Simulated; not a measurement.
## Ge3H (hydrogen-terminated (001) film, symmetric dihydride, 12 layers): band gap by G0W0 on PBEsol

Wanted: the gap of Ge3H (hydrogen-terminated (001) film, symmetric dihydride, 12 layers) with a many-body correction, and the time that it takes.

Calculated with an electronic-structure code; PBEsol, then G0W0 on it, plane waves, PAW.

This is a report of a sequence of runs, with most program output left out.

In doubt: masses and optical values from hybrid runs of this build are listed as unsure (in some of the runs), which bears on the screening that GW takes from such a start.

**1. Starting point**

The cell holds 16 atoms: 12 Ge and 4 H. Cell: a = 4.001 Å, b = 4.001 Å, c = 57.900 Å, α = 90.0°, β = 90.0°, γ = 90.0°. It derives from Ge. Vacuum lies along c.

The structure was relaxed with PBEsol (ions only). The runs that relaxed it are not among those shown. The Coulomb interaction is cut off across the vacuum.

The logs state that the PAW files were generated under PBE.

**2. The PBEsol band structure**

Levels along a band path and on the mesh show where this functional puts the band edges.

This step: DFT, PBEsol, plane waves, PAW; PAW set soft_1.

The input, input.yaml:

```yaml
crystal:
  lattice:
    - [4.000810168, 0.0, 0.0]
    - [0.0, 4.000810168, 0.0]
    - [0.0, 0.0, 57.9]
  atoms:
    - { symbol: Ge, position: [0.0, 0.0, 0.366173649] }
    - { symbol: Ge, position: [1.0, 0.5, 0.3900647098] }
    - { symbol: Ge, position: [0.5, 0.5, 0.4144551672] }
    - { symbol: Ge, position: [0.5, 1.0, 0.4388543151] }
    - { symbol: Ge, position: [0.0, 0.0, 0.4633043648] }
    - { symbol: Ge, position: [1.0, 0.5, 0.4877660113] }
    - { symbol: Ge, position: [0.5, 0.5, 0.5122339887] }
    - { symbol: Ge, position: [0.5, 1.0, 0.5366956352] }
    - { symbol: Ge, position: [0.0, 0.0, 0.5611456849] }
    - { symbol: Ge, position: [1.0, 0.5, 0.5855448328] }
    - { symbol: Ge, position: [0.5, 0.5, 0.6099352902] }
    - { symbol: Ge, position: [0.5, 1.0, 0.633826351] }
    - { symbol: H, position: [0.3048298095, 1.0, 0.3500164872] }
    - { symbol: H, position: [0.6951701905, 1.0, 0.3500164872] }
    - { symbol: H, position: [0.1951701905, 1.0, 0.6499835128] }
    - { symbol: H, position: [0.8048298095, 0.0, 0.6499835128] }
  periodic: [true, true, false]
kpoints:
  mp_grid: { grid: [6, 6, 1] }
  band_path:
    path: [[0, 0, 0], [0.5, 0, 0], [0.5, 0.5, 0], [0, 0.5, 0], [0, 0, 0]]
    npoints: 10
hamiltonian:
  xc: pbesol
  pseudopotentials: { kind: paw, paw: { folder: soft_1 }, xc_functional: pbe }
scf:
  occupations: { method: fermi_dirac, width: 0.02 }
  n_extra_bands: 9
output:
  eigenvalues: true
  write_density: true
  write_potential: true
  elf: true
  volumetric_format: npy
```

Started as:

```
$ dft run input.yaml --threads 3 --pin off --max-ram 92160MiB --backend cuda --events-out ev --progress --plain --runs-dir out --devices 1 --max-vram 13GiB
```

The job ended after 19 s (1 × NVIDIA H100 80GB HBM3 (shared by 6 runs) with 3 threads of AMD EPYC 7R13 (Zen 3), shared host; peak memory 1.5 GiB).

This step gave:

- filled bands: 86
- gap: 0.6625 eV
- valence top at: Γ
- conduction bottom at: Γ
- least direct gap: 0.6625 eV
- cell height: 57.9 Å
- thickness between outer atoms: 17.37 Å
- ionisation potential (top face): 4.389 eV
- electron affinity (top face): 3.727 eV

Over mesh and path the gap is 0.663 eV, direct, at k = Γ. The program's warnings for this run: xc potential rough in thin density.

The electronic bands at the labelled points (eV, zero at the top of the highest nominally filled band):

| point | band 83 | band 84 | band 85 | band 86 | band 87 | band 88 | band 89 | band 90 |
| --- | --- | --- | --- | --- | --- | --- | --- | --- |
| Γ | -0.65 | -0.64 | -0.01 | 0.00 | 0.66 | 0.86 | 0.87 | 1.15 |
| halfway | -1.06 | -0.85 | -0.66 | -0.26 | 1.10 | 1.36 | 1.42 | 1.66 |
| X | -1.17 | -1.17 | -1.10 | -1.10 | 0.78 | 0.78 | 1.64 | 1.64 |
| halfway | -2.23 | -2.23 | -2.04 | -2.04 | 1.78 | 1.78 | 1.91 | 1.91 |
| S | -2.90 | -2.90 | -2.90 | -2.90 | 1.24 | 1.24 | 1.31 | 1.31 |
| halfway | -2.27 | -2.24 | -2.08 | -2.07 | 1.79 | 1.87 | 1.88 | 2.06 |
| Y | -1.21 | -1.18 | -1.16 | -1.15 | 0.71 | 0.78 | 1.46 | 1.70 |
| halfway | -1.06 | -1.05 | -0.70 | -0.28 | 1.17 | 1.20 | 1.45 | 1.67 |
| Γ | -0.65 | -0.64 | -0.01 | 0.00 | 0.66 | 0.86 | 0.87 | 1.15 |

Electrostatic potential energy in the ca plane at fractional y = 0.000, with atoms of Ge and H within 0.2 Å of it. With pseudopotentials it is smooth inside the atoms' cores, unlike the true potential.

Ten even steps from '0' (-27 eV) to '9' (0 eV), each cell a mean:
```
99999999999999999999840110389999999861010168
99999999999999999999852002689999998874000479
99999999999999999998403556899999976456556789
99999999999999999998304888999999841003788999
99999999999999999999768999999999710110689999
99999999999999999999888999999998711110589999
99999999999999999999526899999999730001689999
99999999999999999998202778899999863225677899
99999999999999999999633224799999987775313689
99999999999999999999850000589999999872000279
99999999999999999999830110389999999861121068
```
Columns run along c (16.0 Å, from fractional 0.22 to 0.50 of the cell; values clipped at the 3rd and 97th percentile), rows up along a (4.0 Å). Atoms in or near the plane, at fractional coordinates: Ge at (0.37, 0.00), Ge at (0.44, 0.50), Ge at (0.46, 0.00), H at (0.35, 0.30), H at (0.35, 0.70).

Valence density in the ca plane at fractional y = 0.000, with atoms of Ge and H within 0.2 Å of it. It is the smooth field of the valence electrons, not physical close to the nuclei.

Values in e/Å³, 6 rows by 16 columns, each cell a mean:
```
 0  0  0  0  0  0  0  0  8  1  0  0  0  1  8  0
 0  0  0  0  0  0  0  1  1  0  0  0  0  1  0  0
 0  0  0  0  0  0  0  0  0  0  0  0  9  7  0  0
 0  0  0  0  0  0  0  0  0  0  0  0  5  4  0  0
 0  0  0  0  0  0  0  1  1  0  0  0  0  0  1  0
 0  0  0  0  0  0  0  0 14  2  0  0  0  1 15  0
```
Columns run along c (16.0 Å, from fractional 0.22 to 0.50 of the cell), rows up along a (4.0 Å). Atoms in or near the plane, at fractional coordinates: Ge at (0.37, 0.00), Ge at (0.44, 0.50), Ge at (0.46, 0.00), H at (0.35, 0.30), H at (0.35, 0.70).

**3. One-shot GW**

G0W0 replaces the xc potential by a self-energy built once from the orbitals of the start. Levels are corrected in the window of bands that the input names, at points of the mesh.

This step: G0W0 on PBEsol, plane waves, PAW; PAW set soft_1.

input.yaml, as its differences from that of step 2:

```diff
@@ -24,6 +24,3 @@
 kpoints:
-  mp_grid: { grid: [6, 6, 1] }
-  band_path:
-    path: [[0, 0, 0], [0.5, 0, 0], [0.5, 0.5, 0], [0, 0.5, 0], [0, 0, 0]]
-    npoints: 10
+  mp_grid: { grid: [4, 4, 1] }
 hamiltonian:
@@ -32,9 +29,9 @@
 scf:
-  occupations: { method: fermi_dirac, width: 0.02 }
-  n_extra_bands: 9
-output:
-  eigenvalues: true
-  write_density: true
-  write_potential: true
-  elf: true
-  volumetric_format: npy
+  occupations: { method: fixed }
+  convergence: { dr2_threshold: 1.0e-10 }
+gw:
+  n_empty_bands: 1366
+  ecut_chi: 75.0
+  qp_bands: [v4, c4]
+  qp_kpoints: band_edges
+  screening: { model: contour_deformation }
```

Elapsed: 2.2 min, on 1 × NVIDIA H100 80GB HBM3 (shared by 6 runs) with 3 threads; peak memory 7.9 GiB.

This step gave:

```yaml
bands_summed: 1452
plane_waves_in_the_screening_matrix: 1293
q_points_in_the_mesh: 16
g0w0_gap_over_the_corrected_points: 1.097 eV
k_of_the_valence_top: 0, 0, 0
k_of_the_conduction_bottom: 0, -0.5, 0
starting_gap_on_the_mesh: 0.6549 eV
z_at_the_valence_top: 0.7238
z_at_the_conduction_bottom: 0.7303
least_direct_g0w0_gap_over_the_corrected_points: 1.122 eV
```

Over 6 of 9 irreducible mesh points the G0W0 gap is 1.097 eV, from k = Γ to k = (0.000, -0.500, 0.000). The PBEsol gap of this run on the mesh is 0.655 eV. Other states bound it: the two that bound the G0W0 gap lie 0.714 eV apart in PBEsol, so state for state the correction is 1.097 − 0.714 = +0.383 eV, while gap against gap it is 1.097 − 0.655 = +0.442 eV. The start of this run differs from the step before in mesh (6×6×1 and 4×4×1). The program's warnings for this run: eigensolver not converged; metallic iterate.

Labels follow the order of the start: v1 is the top filled band, c1 the lowest empty one; levels that stay degenerate share a row, the window can cut a multiplet, doubted levels are not marked in this list, bands outside the window were not corrected, and the list may be a part of the corrected levels. The levels before and after the correction (eV, zero at the valence-band top of each column):

|  | conduction bottom | valence top |
| --- | --- | --- |
| Kohn-Sham | 0.65 | 0.00 |
| G0W0 | 1.10 | 0.00 |

|  | level | occupation | energy (eV) |
| --- | --- | --- | --- |
| Kohn-Sham | Γ v3 | 2 | -0.646 |
| Kohn-Sham | Γ v2 | 2 | -0.008 |
| Kohn-Sham | Γ v1 | 2 | 0.000 |
| Kohn-Sham | Γ c1 | 0 | 0.655 |
| Kohn-Sham | Γ c2 | 0 | 0.858 |
| Kohn-Sham | Γ c3 | 0 | 0.868 |
| Kohn-Sham | (0 -0.5 0) v3 | 2 | -1.182 |
| Kohn-Sham | (0 -0.5 0) v2 | 2 | -1.161 |
| Kohn-Sham | (0 -0.5 0) v1 | 2 | -1.145 |
| Kohn-Sham | (0 -0.5 0) c1 | 0 | 0.706 |
| Kohn-Sham | (0 -0.5 0) c2 | 0 | 0.774 |
| Kohn-Sham | (0 -0.5 0) c3 | 0 | 1.453 |
| G0W0 | Γ v3 | 2 | -0.798 |
| G0W0 | Γ v2 | 2 | 0.000 |
| G0W0 | Γ v1 | 2 | -0.019 |
| G0W0 | Γ c1 | 0 | 1.122 |
| G0W0 | Γ c2 | 0 | 1.144 |
| G0W0 | Γ c3 | 0 | 1.140 |
| G0W0 | (0 -0.5 0) v3 | 2 | -1.293 |
| G0W0 | (0 -0.5 0) v2 | 2 | -1.252 |
| G0W0 | (0 -0.5 0) v1 | 2 | -1.242 |
| G0W0 | (0 -0.5 0) c1 | 0 | 1.097 |
| G0W0 | (0 -0.5 0) c2 | 0 | 1.183 |
| G0W0 | (0 -0.5 0) c3 | 0 | 1.936 |

The parts of the quasiparticle energy for the two states that bound the G0W0 gap, in eV on the run's own scale (QP = start + Σx + Σc − Vxc, with Σc at the quasiparticle energy):

| edge | k | band | start | Σx | Σc | Vxc | Z | QP |
| --- | --- | --- | --- | --- | --- | --- | --- | --- |
| valence top | Γ | 85 | −4.355 | −15.234 | 0.883 | −14.205 | 0.724 | −4.501 |
| conduction bottom | (0.000, -0.500, 0.000) | 87 | −3.642 | −9.836 | −3.446 | −13.519 | 0.730 | −3.405 |

**4. Spin-orbit coupling in PBEsol**

This run has two-component orbitals with spin-orbit coupling.

This step: DFT, PBEsol with spin-orbit coupling, plane waves, PAW; PAW set soft_1.

input.yaml, as its differences from that of step 3:

```diff
@@ -24,14 +24,16 @@
 kpoints:
-  mp_grid: { grid: [4, 4, 1] }
+  mp_grid: { grid: [6, 6, 1] }
+  band_path:
+    path: [[0.0, 0.0, 0.0], [0.5, 0.0, 0.0], [0.5, 0.5, 0.0], [0.0, 0.5, 0.0]]
+    npoints: 1
 hamiltonian:
   xc: pbesol
-  pseudopotentials: { kind: paw, paw: { folder: soft_1 }, xc_functional: pbe }
+  pseudopotentials: { kind: paw_fr, paw: { folder: soft_1 }, xc_functional: pbe }
 scf:
-  occupations: { method: fixed }
-  convergence: { dr2_threshold: 1.0e-10 }
-gw:
-  n_empty_bands: 1366
-  ecut_chi: 75.0
-  qp_bands: [v4, c4]
-  qp_kpoints: band_edges
-  screening: { model: contour_deformation }
+  occupations: { method: fermi_dirac, width: 0.02 }
+  n_extra_bands: 18
+magnetization:
+  noncollinear: true
+  spin_orbit: true
+output:
+  eigenvalues: true
```

Run time: 18 s. Hardware: 1 × NVIDIA H100 80GB HBM3 (shared by 6 runs) with 3 threads; peak memory 1.5 GiB.

This step gave:

```
gap                             : 0.5839 eV
valence top at                  : Γ
conduction bottom at            : Γ
least direct gap                : 0.5839 eV
cell height                     : 57.9 Å
thickness between outer atoms   : 17.37 Å
ionisation potential (top face) : 4.307 eV
electron affinity (top face)    : 3.723 eV
```

Over mesh and listed points the gap is 0.584 eV, direct, at k = Γ. PBEsol+SOC against PBEsol: 0.584 − 0.663 = −0.079 eV, with the same mesh, set of files (read in its fully relativistic form for the spin-orbit run) and cutoff, and both edges at the same k points. The spin-orbit run sees mesh and listed points alone, so its gap is an upper bound: the coupling can move an edge off these points, and the change over the zone, its sign included where it is small, is not known.

**5. The runs together**

Each gap is the least one over the points named; times are wall times on shared hosts, not benchmarks. A G0W0 time includes the run's own self-consistent start. Runs with listed points see these and the mesh alone, so an edge that moves elsewhere is missed. Rows marked * are further runs, not shown as steps, whose inputs differ from the G0W0 step on the same start in the columns given; solver thresholds can differ too.

| level | mesh | files, cutoff | bands summed, screening | points | gap (eV) | valence top | conduction bottom | least direct gap (eV) | time |
| --- | --- | --- | --- | --- | --- | --- | --- | --- | --- |
| PBEsol | 6×6×1 | soft_1 PAW, 420 eV | - | mesh and path | 0.663 | Γ | Γ | 0.663 | 19 s |
| PBEsol+SOC | 6×6×1 | soft_1 PAW, 420 eV | - | mesh and listed points | 0.584 | Γ | Γ | 0.584 | 18 s |
| G0W0@PBEsol* | 4×4×1 | soft_1 PAW, 420 eV | 638, 41 eV | 6 of 9 irreducible mesh points | 0.964 | Γ | Γ | 0.964 | 59 s |
| G0W0@PBEsol | 4×4×1 | soft_1 PAW, 420 eV | 1452, 75 eV | 6 of 9 irreducible mesh points | 1.097 | Γ | (0.000, -0.500, 0.000) | 1.122 | 2.2 min |

**6. Summary of results**

```yaml
pbesol_gap_over_mesh_and_path: 0.663 eV, direct, at k = Γ
g0w0_pbesol_gap_over_6_of_9_irreducible_mesh_points: 1.097 eV, from k = Γ to k = (0.000, -0.500, 0.000)
pbesol_soc_gap_over_mesh_and_listed_points: 0.584 eV
gw_settings: 4×4×1 mesh, 1366 empty bands, screening to 75 eV, PAW set soft_1 files
known_limits: finite bands, screening cutoff and k mesh; no spin-orbit coupling in G0W0
```

What this shows: Over 6 of 9 irreducible mesh points the G0W0 gap is 1.097 eV, from k = Γ to k = (0.000, -0.500, 0.000). The PBEsol gap of this run on the mesh is 0.655 eV. Other states bound it: the two that bound the G0W0 gap lie 0.714 eV apart in PBEsol, so state for state the correction is 1.097 − 0.714 = +0.383 eV, while gap against gap it is 1.097 − 0.655 = +0.442 eV. The valence state moves by −4.501 − (−4.355) = −0.146 eV and the conduction state by −3.405 − (−3.642) = +0.237 eV, on the run's own scale; how far single levels stand from their limit in bands is not shown. Both edges that PBEsol shows over mesh and path lie at k points where levels were corrected. G0W0 has the conduction bottom at another k point than that. Levels at other points were not corrected, so a lower G0W0 gap elsewhere in the zone is not ruled out. From 638 bands and 41 eV to 1452 bands and 75 eV the gap moves by 1.097 − 0.964 = +0.133 eV; bands and screening cutoff rise together, so their parts are not told apart. The states that bound the gap change along the series, so no limit is drawn and it is not known. G0W0 on other starts in this series, not shown as steps and not all at these settings: 1.392 eV on HSE06 (4×4×1, soft_1 PAW, 721 bands, 45 eV). PBEsol+SOC against PBEsol: 0.584 − 0.663 = −0.079 eV, with the same mesh, set of files (read in its fully relativistic form for the spin-orbit run) and cutoff, and both edges at the same k points. The spin-orbit run sees mesh and listed points alone, so its gap is an upper bound: the coupling can move an edge off these points, and the change over the zone, its sign included where it is small, is not known. What spin-orbit coupling does to the G0W0 levels was not computed, so no sum with the G0W0 gap is formed. For the G0W0 step: the program's warnings for this run: eigensolver not converged; metallic iterate. For the further run with 638 bands on the 4×4×1 mesh, the program warns: metallic iterate. The G0W0 runs are scalar-relativistic. No pair of G0W0 runs that differ in the mesh alone is shown (4×4×1 is a supercell whose nearest images lie 16 Å apart), so the error from the mesh is not known here. G0W0 is shown with one set of atomic data (soft_1 PAW), so the error from the files is not known here.

[Paths, hosts, dates, memory and timing lines, banners, echoed tables and standing remarks are left out of the program output.]

[Logs are printed without paths, hosts, clocks, repeated set-up lines and the standing remarks that a program may print on its own settings, such as how far it seeks lower states.]

[Runs of the session that timed out or met a known fault of the program may be left out.]

[Cells called generated may have been cut or substituted from an entry of the Crystallography Open Database or the Materials Project.]

[Hosts, paths, dates, database ids (printed as entryN), source tags and the programs' standing remarks are cut or masked in the printed files.]
